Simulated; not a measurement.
# WO2 monolayer (2H): modes against uniaxial strain along a, the zigzag direction, with the width clamped, part 2 of 2

Wanted: the shifts of the zone-centre modes of WO2 monolayer (2H) with strain.

DFT LDA, scalar-relativistic, plane waves, PAW; PAW set soft_1.

So far. Step 3 (Tight relaxation): The largest force component left is 0.0032 meV/Å, within the tolerances set.

### 4. Zone-centre response at rest

The force constants come from the linear response of the density to a displacement.

The modes at rest are the reference of the series.

File input.yaml:

```yaml
crystal:
  lattice:
    - [2.7927259918, 0.0, 0.0]
    - [-1.3963629959, 2.4185716547, 0.0]
    - [0.0, 0.0, 28.7]
  atoms:
    - { symbol: W, position: [0.3333333333, 0.6666666667, 0.3484320557] }
    - { symbol: O, position: [0.6666666667, 0.3333333333, 0.3908042388] }
    - { symbol: O, position: [0.6666666667, 0.3333333333, 0.3060598727] }
  periodic: [true, true, false]
kpoints:
  mp_grid: { grid: [12, 12, 1] }
hamiltonian:
  xc: lda
  pseudopotentials: { kind: paw, paw: { folder: soft_1 }, xc_functional: pbe }
scf:
  occupations: { method: fixed }
output:
  eigenvalues: true
phonons:
  method: dfpt
```

Started as:

```
dft run input.yaml --threads 4 --pin off --max-ram 16384MiB --backend cpu --events-out ev --progress --plain --runs-dir out
```

Numbers of over 12 decimals in the logs are rounded to 6 here.

Log:

```text
Warning: crystal.symmetry: narrowed to the stabiliser of the run's FFT grids — unitary ops 12 → 6. A phonons.method: dfpt run fills in the rows of the dynamical matrix that it does not solve by its symmetry operations, which is exact only for operations that map its FFT grids onto themselves: filled in by any other, the frequencies could depend on the order in which like atoms are typed, or, by more than the grids' own error, on where the crystal sits among the grids' points. Excluded: 6 operations. The run can therefore solve more perturbations, solve them on more k-points, or both, and cost more. [rest of the remark cut]
[...]
Crystal: 3 atoms, lattice volume = 193.852 Å³
Basis set: ecut = 420 eV, 3827 PW (Γ), exchange–correlation on 40×40×384 points (8 copies of the dense FFT grid, shifted against one another)
Bands: 17, of which v1, the nominal top of the filled ones, is band 13 counted from 1 (12 counted from 0)
Symmetry: 12 space group operations
k-points: 43 of 144 (irreducible under 2 space group operations, time reversal used)
[...]
SCF iter   1: F=—  HF=-11244.330778 eV  |F-HF|=—  |Δ(HF+E_count)|=         —  Δρ=6.69e-2  dr2=9.05e0  ethr=3.10e-3  ⟨swp⟩=7.7  Hψ=5113  notcnv=0  defer=69
[...]
SCF iter  11: F=-11242.164765 eV  HF=-11242.164765 eV  |F-HF|=3.09e-11  |Δ(HF+E_count)|=  1.82e-12  Δρ=9.52e-8  dr2=1.44e-11  ethr=1.00e-12  ⟨swp⟩=20.3  Hψ=7749  notcnv=0
SCF 1 converged in 11 iterations: F = -11242.164765 eV  dr2 = 1.44e-11
[...]
DFPT response loops at Γ: preconditioner auto → none (the input reference at scf.mixing.eps_inf says where Resta's filter doesn't serve); β = 0.50; Broyden in place of MSR1
SCF converged after 11 iterations
Free energy (F): -11242.164765 eV
[...]
Internal energy: -11242.164765 eV  (E = F + TS)
E sigma→0 (E₀):  -11242.164765 eV
Fermi energy:    -6.552356 eV
[...]
--- Band table (eV; the first three rows and the last of 43) ---
  k-point 0: bands = [... 9 lower, -11.2803, -11.2803, -10.2750, -6.5524, -4.5582, -4.5582, -3.5561, -3.5561]
  k-point 1: bands = [... 9 lower, -11.5737, -11.4254, -10.0855, -6.7967, -4.5264, -4.4244, -3.6821, -3.3540]
  k-point 2: bands = [... 9 lower, -12.0896, -11.7891, -9.9084, -7.4771, -4.3976, -4.0628, -3.7767, -2.8387]
  k-point 42: bands = [... 9 lower, -11.7494, -11.5323, -10.1391, -8.8029, -4.1700, -2.4331, -2.2797, -1.3772]
--- Phonons (Γ-DFPT): 6 representative perturbations + reference, on 43 of 144 k-points (Σ response iterations 28) ---
  ASR residual: 1.427e-4 → 0.000e0 eV/Å²; symmetrization residual: 6.456e-6 eV/Å²
  The last average, over the group as it would stand without the narrowing to the FFT grids, took up to 4.328e-7 eV/Å² of the zone centre's force constants
  ASR residual per site (eV/Å²): 3.30e-5 1.43e-4 1.42e-4
  Γ frequencies (cm⁻¹): 0.00 0.00 0.00 501.96 501.96 510.50 510.50 721.22 729.40
  non-analytic LO–TO correction: not included (Born effective charges unavailable; polar crystals: no LO–TO splitting at Γ)
```

It took 23 s on 4 threads of Arm Neoverse V2, shared host; peak memory 0.73 GiB.

Numbers from this step:

* sum-rule residual before enforcement: 1.43e-4 eV/Å²
* point group: -6m2
* highest optical mode at the zone centre (no LO-TO term): 729.4 cm⁻¹
* lowest optical zone-centre mode: 502.0 cm⁻¹

Without the LO-TO term. Patterns of degenerate modes are one choice out of their space. The modes at Γ (shares of kinetic energy by element, %):

| mode | frequency (cm⁻¹) | symmetry | W % | O % |
| --- | --- | --- | --- | --- |
| 1 | 0.0 | acoustic | 85 | 15 |
| 2 | 0.0 | acoustic | 85 | 15 |
| 3 | 0.0 | acoustic | 85 | 15 |
| 4 | 502.0 | E'' | 0 | 100 |
| 5 | 502.0 | E'' | 0 | 100 |
| 6 | 510.5 | E' | 15 | 85 |
| 7 | 510.5 | E' | 15 | 85 |
| 8 | 721.2 | A2'' | 15 | 85 |
| 9 | 729.4 | A1' | 0 | 100 |

Displacements in mode 5 (502.0 cm⁻¹), the largest set to 1:
```
W1   0.00  0.00  0.00
O2   0.03  1.00  0.00
O3  -0.03 -1.00  0.00
```

Displacements in mode 9 (729.4 cm⁻¹), the largest set to 1:
```
W1   0.00  0.00  0.00
O2   0.00  0.00  1.00
O3   0.00  0.00 -1.00
```

Before it was imposed, the acoustic sum rule was missed by 1.4e-4 eV/Å². Small misses are needed for a sound result but don't prove that mesh and cutoff are converged. The lowest optical mode is real, 502 cm⁻¹.

### 5. Relaxation of a member: uniaxial strain of +5 % along a, the zigzag direction, with the width clamped

The cell takes a uniaxial strain of +5 % along a, the zigzag direction, with the width clamped. The cell is held, and the atoms relax in it.

input.yaml, the sections that differ from step 4:

```yaml
crystal:
  lattice:
    - [2.9323622913, 0.0, 0.0]
    - [-1.4661811457, 2.4185716547, 0.0]
    - [0.0, 0.0, 28.7]
  atoms:
    - { symbol: W, position: [0.3324240221, 0.6648480443, 0.3484320557] }
    - { symbol: O, position: [0.6671213222, 0.3342426445, 0.3902744998] }
    - { symbol: O, position: [0.6671213222, 0.3342426445, 0.3065896116] }
  periodic: [true, true, false]
scf:
  occupations: { method: gaussian, width: 0.02 }
output:
  forces: true
  stress: true
  eigenvalues: true
relax:
  adjacent_minimum: "off"
  f_tol: 0.001
  max_steps: 60
# kpoints, hamiltonian: as in step 4
# phonons: removed
```

Log:

```text
[...]
F+E_penalty+E_count = -11242.02991914 eV   max|allowed force component| = 4.626e-4 eV/Å
  cell:  # Å, volume = 203.5441 Å³
    - [2.9323622913, 3.0311013709751726e-11, 0.0]
    - [-1.466181145675, 2.418572, 0.0]
    - [0.0, 0.0, 28.7]
  atoms:
    - { symbol: W, position: [0.332263, 0.664527, 0.3484320557] }
    - { symbol: O, position: [0.667202, 0.334403, 0.390152] }
    - { symbol: O, position: [0.667202, 0.334403, 0.306712] }
[key lines of the parts left out:]
SCF converged after 2 iterations
Free energy (F): -11242.029919 eV
Fermi energy:    -5.909802 eV
P = ½ c Tr σ = -8.2354 N/m
```

Elapsed: 16 s, on 4 threads; peak memory 0.5 GiB.

Hardly anything moved in the relaxation; the energy changed by under 0.2 meV an atom.

This step gave:

| Property | Result |
| --- | --- |
| gap on the k-mesh | 0.8071 eV |
| area per atom | 2.364 Å² |

The largest force component left is 0.47 meV/Å.

### 6. Modes of this member: uniaxial strain of +5 % along a, the zigzag direction, with the width clamped

The zone-centre modes follow for uniaxial strain of +5 % along a, the zigzag direction, with the width clamped.

input.yaml, the sections that differ from step 5:

```yaml
crystal:
  lattice:
    - [2.9323622913, 0.0, 0.0]
    - [-1.4661811457, 2.4185716547, 0.0]
    - [0.0, 0.0, 28.7]
  atoms:
    - { symbol: W, position: [0.3322633522, 0.6645267045, 0.3484320557] }
    - { symbol: O, position: [0.6672016571, 0.3344033144, 0.3901516995] }
    - { symbol: O, position: [0.6672016571, 0.3344033144, 0.3067124119] }
  periodic: [true, true, false]
scf:
  occupations: { method: fixed }
output:
  eigenvalues: true
phonons:
  method: dfpt
# kpoints, hamiltonian: as in step 5
# relax: removed
```

Log:

```text
[...]
Crystal: 3 atoms, lattice volume = 203.544 Å³
Basis set: ecut = 420 eV, 3983 PW (Γ), exchange–correlation on 40×40×384 points (8 copies of the dense FFT grid, shifted against one another)
Bands: 17, of which v1, the nominal top of the filled ones, is band 13 counted from 1 (12 counted from 0)
Symmetry: 4 space group operations
k-points: 43 of 144 (irreducible under 2 space group operations, time reversal used)
[...]
SCF iter   1: F=—  HF=-11244.360342 eV  |F-HF|=—  |Δ(HF+E_count)|=         —  Δρ=6.67e-2  dr2=9.79e0  ethr=3.10e-3  ⟨swp⟩=7.7  Hψ=5077  notcnv=0  defer=70
[...]
SCF iter  11: F=-11242.029885 eV  HF=-11242.029885 eV  |F-HF|=6.73e-11  |Δ(HF+E_count)|=  1.09e-11  Δρ=6.86e-8  dr2=1.59e-11  ethr=1.00e-12  ⟨swp⟩=20.5  Hψ=7572  notcnv=0
SCF 1 converged in 11 iterations: F = -11242.029885 eV  dr2 = 1.59e-11
[...]
SCF converged after 11 iterations
Free energy (F): -11242.029885 eV
[...]
Internal energy: -11242.029885 eV  (E = F + TS)
E sigma→0 (E₀):  -11242.029885 eV
Fermi energy:    -6.313201 eV
[...]
--- Band table (eV; the first three rows and the last of 43) ---
  k-point 0: bands = [... 9 lower, -11.3856, -11.2319, -9.9967, -6.3132, -4.8023, -4.1445, -3.9657, -3.9521]
  k-point 1: bands = [... 9 lower, -11.5404, -11.4523, -9.8568, -6.5569, -4.7780, -4.0136, -3.8071, -3.7381]
  k-point 2: bands = [... 9 lower, -11.9252, -11.8904, -9.7044, -7.2241, -4.6707, -3.9892, -3.7553, -3.1959]
  k-point 42: bands = [... 9 lower, -11.6089, -11.4414, -9.9768, -8.6077, -4.7172, -2.7390, -2.7137, -1.5977]
[...]
ASR residual: 1.484e-4 → 0.000e0 eV/Å²; symmetrization residual: 6.494e-6 eV/Å²
[...]
ASR residual per site (eV/Å²): 1.48e-4 4.35e-5 4.30e-5
  Γ frequencies (cm⁻¹): 0.00 0.00 0.00 458.40 461.71 479.82 489.18 685.73 722.62
[...]
```

The job ended after 31 s (4 threads; peak memory 0.75 GiB; 1.9 min of CPU time).

Numbers from this step:

```yaml
sum_rule_residual_before_enforcement: 1.48e-4 eV/Å²
point_group: mm2
highest_optical_mode_at_the_zone_centre_no_lo_to_term: 722.6 cm⁻¹
lowest_optical_zone_centre_mode: 458.4 cm⁻¹
```

Without the LO-TO term. Patterns of degenerate modes are one choice out of their space. The modes at Γ (shares of kinetic energy by element, %):

| mode | frequency (cm⁻¹) | symmetry | W % | O % |
| --- | --- | --- | --- | --- |
| 1 | 0.0 | acoustic | 85 | 15 |
| 2 | 0.0 | acoustic | 85 | 15 |
| 3 | 0.0 | acoustic | 85 | 15 |
| 4 | 458.4 | B2 | 15 | 85 |
| 5 | 461.7 | A2 | 0 | 100 |
| 6 | 479.8 | B1 | 0 | 100 |
| 7 | 489.2 | A1 | 15 | 85 |
| 8 | 685.7 | B1 | 15 | 85 |
| 9 | 722.6 | A1 | 0 | 100 |

Displacements in mode 4 (458.4 cm⁻¹), the largest set to 1:
```
W1  -0.17  0.00  0.00
O2   1.00  0.00  0.00
O3   1.00  0.00  0.00
```

Displacements in mode 6 (479.8 cm⁻¹), the largest set to 1:
```
W1   0.00  0.00 -0.02
O2   0.00 -1.00  0.13
O3   0.00  1.00  0.13
```

The lowest optical mode is real, 458 cm⁻¹, and the highest lies at 722.6 cm⁻¹.

### 7. A member of the series: uniaxial strain of -3 % along a, the zigzag direction, with the width clamped

The cell takes a uniaxial strain of -3 % along a, the zigzag direction, with the width clamped. The cell is held, and the atoms relax in it.

input.yaml, the sections that differ from step 6:

```yaml
crystal:
  lattice:
    - [2.7089442121, 0.0, 0.0]
    - [-1.354472106, 2.4185716547, 0.0]
    - [0.0, 0.0, 28.7]
  atoms:
    - { symbol: W, position: [0.3339253341, 0.6678506681, 0.3484320557] }
    - { symbol: O, position: [0.6663706663, 0.3327413326, 0.391092182] }
    - { symbol: O, position: [0.6663706663, 0.3327413326, 0.3057719294] }
  periodic: [true, true, false]
scf:
  occupations: { method: gaussian, width: 0.02 }
output:
  forces: true
  stress: true
  eigenvalues: true
relax:
  adjacent_minimum: "off"
  f_tol: 0.001
  max_steps: 60
# kpoints, hamiltonian: as in step 6
# phonons: removed
```

Log:

```text
[...]
Crystal: 3 atoms, lattice volume = 188.036 Å³
Basis set: ecut = 420 eV, 3719 PW (Γ)
Bands: 17, of which v1, the nominal top of the filled ones, is band 13 counted from 1 (12 counted from 0)
Symmetry: 4 space group operations
[...]
k-points: 43 of 144 (time reversal used)
[...]
--- Relaxed structure (5 steps of the walk, 5 accepted, 0 SCFs on fresh bases) ---
  F+E_penalty+E_count = -11242.10691104 eV   max|allowed force component| = 5.013e-5 eV/Å
  cell:  # Å, volume = 188.0360 Å³
    - [2.7089442121, -2.8001487725421547e-11, 0.0]
    - [-1.354472106025, 2.418572, 0.0]
    - [0.0, 0.0, 28.7]
  atoms:
    - { symbol: W, position: [0.334251, 0.668501, 0.348432] }
    - { symbol: O, position: [0.666208, 0.332416, 0.391242] }
    - { symbol: O, position: [0.666208, 0.332416, 0.305622] }
[key lines of the parts left out:]
SCF converged after 3 iterations
Free energy (F): -11242.106911 eV
Fermi energy:    -5.823376 eV
P = ½ c Tr σ = 6.2555 N/m
```

Run time: 15 s. Hardware: 4 threads; peak memory 0.48 GiB.

The steps of the relaxation:

| step | energy less that of the first step (eV) | largest force component (eV/Å) |
| --- | --- | --- |
| 1 | 0.0000 | 0.1391 |
| 2 | -0.0007 | 0.0266 |
| 3 | -0.0007 | 0.0120 |
| 4 | -0.0007 | 0.0000 |
| 5 | -0.0007 | 0.0001 |

Forces are held to the 4 operations that the run works with; a distortion that breaks them can't arise in this run.

This step gave:

- gap on the k-mesh: 1.871 eV
- area per atom: 2.184 Å²

The largest force component left is 0.051 meV/Å.

### 8. Zone-centre modes of the member: uniaxial strain of -3 % along a, the zigzag direction, with the width clamped

The zone-centre modes follow for uniaxial strain of -3 % along a, the zigzag direction, with the width clamped.

input.yaml, the sections that differ from step 7:

```yaml
crystal:
  lattice:
    - [2.7089442121, 0.0, 0.0]
    - [-1.354472106, 2.4185716547, 0.0]
    - [0.0, 0.0, 28.7]
  atoms:
    - { symbol: W, position: [0.334250557, 0.668501114, 0.3484320557] }
    - { symbol: O, position: [0.6662080548, 0.3324161097, 0.3912416971] }
    - { symbol: O, position: [0.6662080548, 0.3324161097, 0.3056224143] }
  periodic: [true, true, false]
scf:
  occupations: { method: fixed }
output:
  eigenvalues: true
phonons:
  method: dfpt
# kpoints, hamiltonian: as in step 7
# relax: removed
```

Log:

```text
[...]
Crystal: 3 atoms, lattice volume = 188.036 Å³
Basis set: ecut = 420 eV, 3719 PW (Γ), exchange–correlation on 40×40×384 points (8 copies of the dense FFT grid, shifted against one another)
Bands: 17, of which v1, the nominal top of the filled ones, is band 13 counted from 1 (12 counted from 0)
Symmetry: 4 space group operations
[...]
k-point 2: bands = [... 9 lower, -12.0250, -11.6295, -10.0210, -7.6873, -4.3056, -4.1977, -3.6255, -2.6072]
  k-point 42: bands = [... 9 lower, -11.9410, -11.4723, -10.2279, -8.9184, -3.9353, -2.3206, -1.8408, -1.2763]
[...]
ASR residual: 1.896e-4 → 0.000e0 eV/Å²; symmetrization residual: 5.995e-6 eV/Å²
[...]
ASR residual per site (eV/Å²): 7.87e-5 1.87e-4 1.90e-4
  Γ frequencies (cm⁻¹): 0.00 0.00 0.00 509.80 520.49 521.95 537.26 734.86 744.39
[...]
[key lines of the parts left out:]
SCF converged after 10 iterations
Free energy (F): -11242.106878 eV
Fermi energy:    -6.758881 eV
```

The job ended after 29 s (4 threads; peak memory 0.72 GiB).

Numbers from this step:

```yaml
sum_rule_residual_before_enforcement: 1.90e-4 eV/Å²
highest_optical_mode_at_the_zone_centre_no_lo_to_term: 744.4 cm⁻¹
lowest_optical_zone_centre_mode: 509.8 cm⁻¹
```

Without the LO-TO term. Patterns of degenerate modes are one choice out of their space. The modes at Γ (shares of kinetic energy by element, %):

| mode | frequency (cm⁻¹) | symmetry | W % | O % |
| --- | --- | --- | --- | --- |
| 1 | 0.0 | acoustic | 85 | 15 |
| 2 | 0.0 | acoustic | 85 | 15 |
| 3 | 0.0 | acoustic | 85 | 15 |
| 4 | 509.8 | B1 | 0 | 100 |
| 5 | 520.5 | A1 | 15 | 85 |
| 6 | 522.0 | A2 | 0 | 100 |
| 7 | 537.3 | B2 | 15 | 85 |
| 8 | 734.9 | A1 | 0 | 100 |
| 9 | 744.4 | B1 | 15 | 85 |

The lowest optical mode is real, 510 cm⁻¹, and the highest lies at 744.4 cm⁻¹.

Between step 4 and this run (strain -3 %) the value for the highest optical mode at the zone centre (no LO-TO term) moves from 729 cm⁻¹ to 744 cm⁻¹ (+2 %).

### 9. The series together

The members are set side by side, also those not shown above.

Energies are extrapolated to zero smearing, and E0 is that at rest; the cell is clamped and the atoms are relaxed. State of the crystal along the series:

| strain (%) | E - E0 (meV/atom) | gap on mesh (eV) |
| --- | --- | --- |
| -3 | 19.3 | 1.871 |
| -2 | 8.391 | 1.707 |
| -1 | 2.05 | 1.553 |
| 0 | 0 | 1.409 |
| 1 | 1.967 | 1.273 |
| 2 | 7.675 | 1.145 |
| 3 | 16.92 | 1.026 |
| 4 | 29.41 | 0.9131 |
| 5 | 44.96 | 0.8071 |

Optical modes are counted from below at rest and tracked from member to member by their patterns, and modes that stay within 0.3 cm⁻¹ of each other stand once; labels, where given, are those at rest, then, where named, those of the strained cell; the cell is clamped and the atoms are relaxed. Optical modes along the series:

| strain (%) | optical mode 1 E'' to A2 single part (cm⁻¹) | optical mode 2 E'' single part (cm⁻¹) | optical mode 3 E' single part (cm⁻¹) | optical mode 4 E' to A1 single part (cm⁻¹) | optical mode 5 A2'' (cm⁻¹) | optical mode 6 A1' to A1 (cm⁻¹) |
| --- | --- | --- | --- | --- | --- | --- |
| -3 | 522 | 509.8 | 537.3 | 520.5 | 744.4 | 734.9 |
| -2 | 515.6 | 507.6 | 528.8 | 517.4 | 736.6 | 732.9 |
| -1 | 509 | 505 | 519.8 | 514.1 | 728.9 | 731.1 |
| 0 | 502 | 502 | 510.5 | 510.5 | 721.2 | 729.4 |
| 1 | 494.6 | 498.4 | 500.8 | 506.7 | 713.7 | 727.8 |
| 2 | 486.9 | 494.4 | 490.7 | 502.6 | 706.4 | 726.4 |
| 3 | 478.8 | 490 | 480.2 | 498.3 | 699.2 | 725 |
| 4 | 470.4 | 485.1 | 469.5 | 493.9 | 692.3 | 723.7 |
| 5 | 461.7 | 479.8 | 458.4 | 489.2 | 685.7 | 722.6 |

Value and slope at zero strain of a cubic (a lower polynomial where under five rows exist) through the rows within 2 % of rest. Slopes at rest:

| mode | frequency (cm⁻¹) | shift per percent of strain (cm⁻¹) |
| --- | --- | --- |
| optical mode 1 E'' to A2 single part | 502 | -7.2 |
| optical mode 2 E'' single part | 502 | -3.31 |
| optical mode 3 E' single part | 510.5 | -9.54 |
| optical mode 4 E' to A1 single part | 510.5 | -3.72 |
| optical mode 5 A2'' | 721.2 | -7.6 |
| optical mode 6 A1' to A1 | 729.4 | -1.65 |

### 10. Summary of results

```json
{
 "members": "9",
 "highest optical mode at the zone centre (no LO-TO term), at rest": "729.4 cm⁻¹",
 "optical mode 3 E' single part, shift per percent": "-9.54 cm⁻¹",
 "optical mode 4 E' to A1 single part, shift per percent": "-3.72 cm⁻¹",
 "optical mode 5 A2'', shift per percent": "-7.60 cm⁻¹",
 "optical mode 6 A1' to A1, shift per percent": "-1.65 cm⁻¹"
}
```

**Reading.** The strain lowers the symmetry: the level at 510.5 cm⁻¹ splits, into 458.4 and 489.2 cm⁻¹ at +5 %. The fastest shift in the table of slopes is -9.5 cm⁻¹ for each percent (optical mode 3 E' single part). The width is clamped, so the contraction across the strain that a free sheet shows is left out. These are harmonic frequencies at zero temperature: anharmonic shifts, linewidths and thermal expansion are left out. Spin-orbit coupling is left out, which can matter for the heavy elements here. The starting cell was built on a prototype and not taken from a measurement. The PAW files were made for PBE; the program adapts parts of them to the functional of the run, but their partial waves stay those of PBE, an approximation that was not tested in this session. Only the zone centre was solved, so an instability at another wavevector cannot show here. In a sheet the LO-TO splitting vanishes at the zone centre, so no such term is missing here.

[Logs are printed without paths, hosts, clocks, repeated set-up lines and the standing remarks that a program may print on its own settings, such as how far it seeks lower states.]

[Hosts, paths, dates, database ids (printed as entryN), source tags and the programs' standing remarks are cut or masked in the printed files.]
